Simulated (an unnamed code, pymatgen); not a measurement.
**An unknown phase: cell and symmetry from its lines**

The list is the powder pattern of one crystalline phase, taken with Cu Kα (mean) X-rays, λ = 1.54184 Å. It contains Bi, Cd and Fe.

The pattern is calculated, not measured: kinematic powder X-ray diffraction, neutral independent atoms without anomalous dispersion, Lorentz-polarisation factor of an unpolarised beam without monochromator (pymatgen; isotropic B of 0.56 Å² (Bi), 0.75 Å² (Cd) and 0.64 Å² (Fe)). Listed are lines of intensity 1 or more between 0° and 65°, the first 20.

2θ in degrees (relative intensity): 9.324 (5.7), 18.709 (9.0), 26.000 (16), 28.224 (2.7), 29.264 (100), 34.962 (28), 36.467 (22), 37.722 (7.9), 37.942 (21), 41.292 (31), 42.246 (13), 46.741 (18), 47.954 (1.8), 52.526 (19), 53.642 (11), 56.251 (2.5), 59.523 (3.5), 59.836 (16), 60.692 (1.3), 61.264 (23)

Q: What are the crystal system, the lattice parameters and the possible space groups?

A cell with tetragonal axes accounts for every line: 1/d² = (h² + k²)/a² + l²/c². Least squares over the listed lines gives 1/a² = 0.082364 and 1/c² = 0.002779 Å⁻².

```
2θ (°)  1/d² obs     hkl  1/d² calc
 9.324   0.01112     002    0.01111
18.709   0.04445     004    0.04446
26.000   0.08514     101    0.08514
28.224   0.10003     006    0.10003
29.264   0.10737     103    0.10737
34.962   0.15183     105    0.15183
36.467   0.16473     110    0.16473
37.722   0.17584     112    0.17584
37.942   0.17782     008    0.17783
41.292   0.20918     114    0.20918
42.246   0.21852     107    0.21851
46.741   0.26476     116    0.26476
47.954   0.27786  0 0 10    0.27785
52.526   0.32945     200    0.32946
53.642   0.34255     118    0.34255
56.251   0.37391     204    0.37391
59.523   0.41460     211    0.41460
59.836   0.41857  1 0 11    0.41857
60.692   0.42948     206    0.42948
61.264   0.43682     213    0.43683
```

Cell: a = 3.4844 Å, c = 18.9711 Å; volume 230.3 Å³.

All indices obey h+k+l=2n, so the lattice is body-centred (I). The space group sets no further condition on zones or rows. Absences alone leave I4, I-4, I4/m, I422, I4mm, I-4m2, I-42m and I4/mmm; intensities must choose among them.

The lines alone don't give the cell's content. In the model, 2 formula units of CdFe2Bi2 fill the cell, 23.0 Å³ a site, density 9.26 g/cm³.

Structure used (CdFe2Bi2, I4/mmm (no. 139)):

```
site  atom    x    y       z
  4e    Bi  1/2  1/2  0.1348
  2a    Cd    0    0       0
  4d    Fe  1/2    0     1/4
```

A made-up structure: cell and coordinates come from a PBE relaxation of a made-up starting structure.

What the underlying runs cost (CdFe2Bi2), all on 4 threads of Arm Neoverse V2, shared host:

| program | run | level | atoms | k-mesh | cutoff | wall time |
| --- | --- | --- | --- | --- | --- | --- |
| pymatgen | X-ray powder pattern | – | – | – | – | 1.4 s |
| unnamed code | cell relaxation | PBE, spin-polarised | 5 | 7×7×7 | 420 eV | 4.1 min |

[Logs are printed without paths, hosts, clocks, repeated set-up lines and the standing remarks that a program may print on its own settings, such as how far it seeks lower states.]

[A formula made up here can match a known compound.]
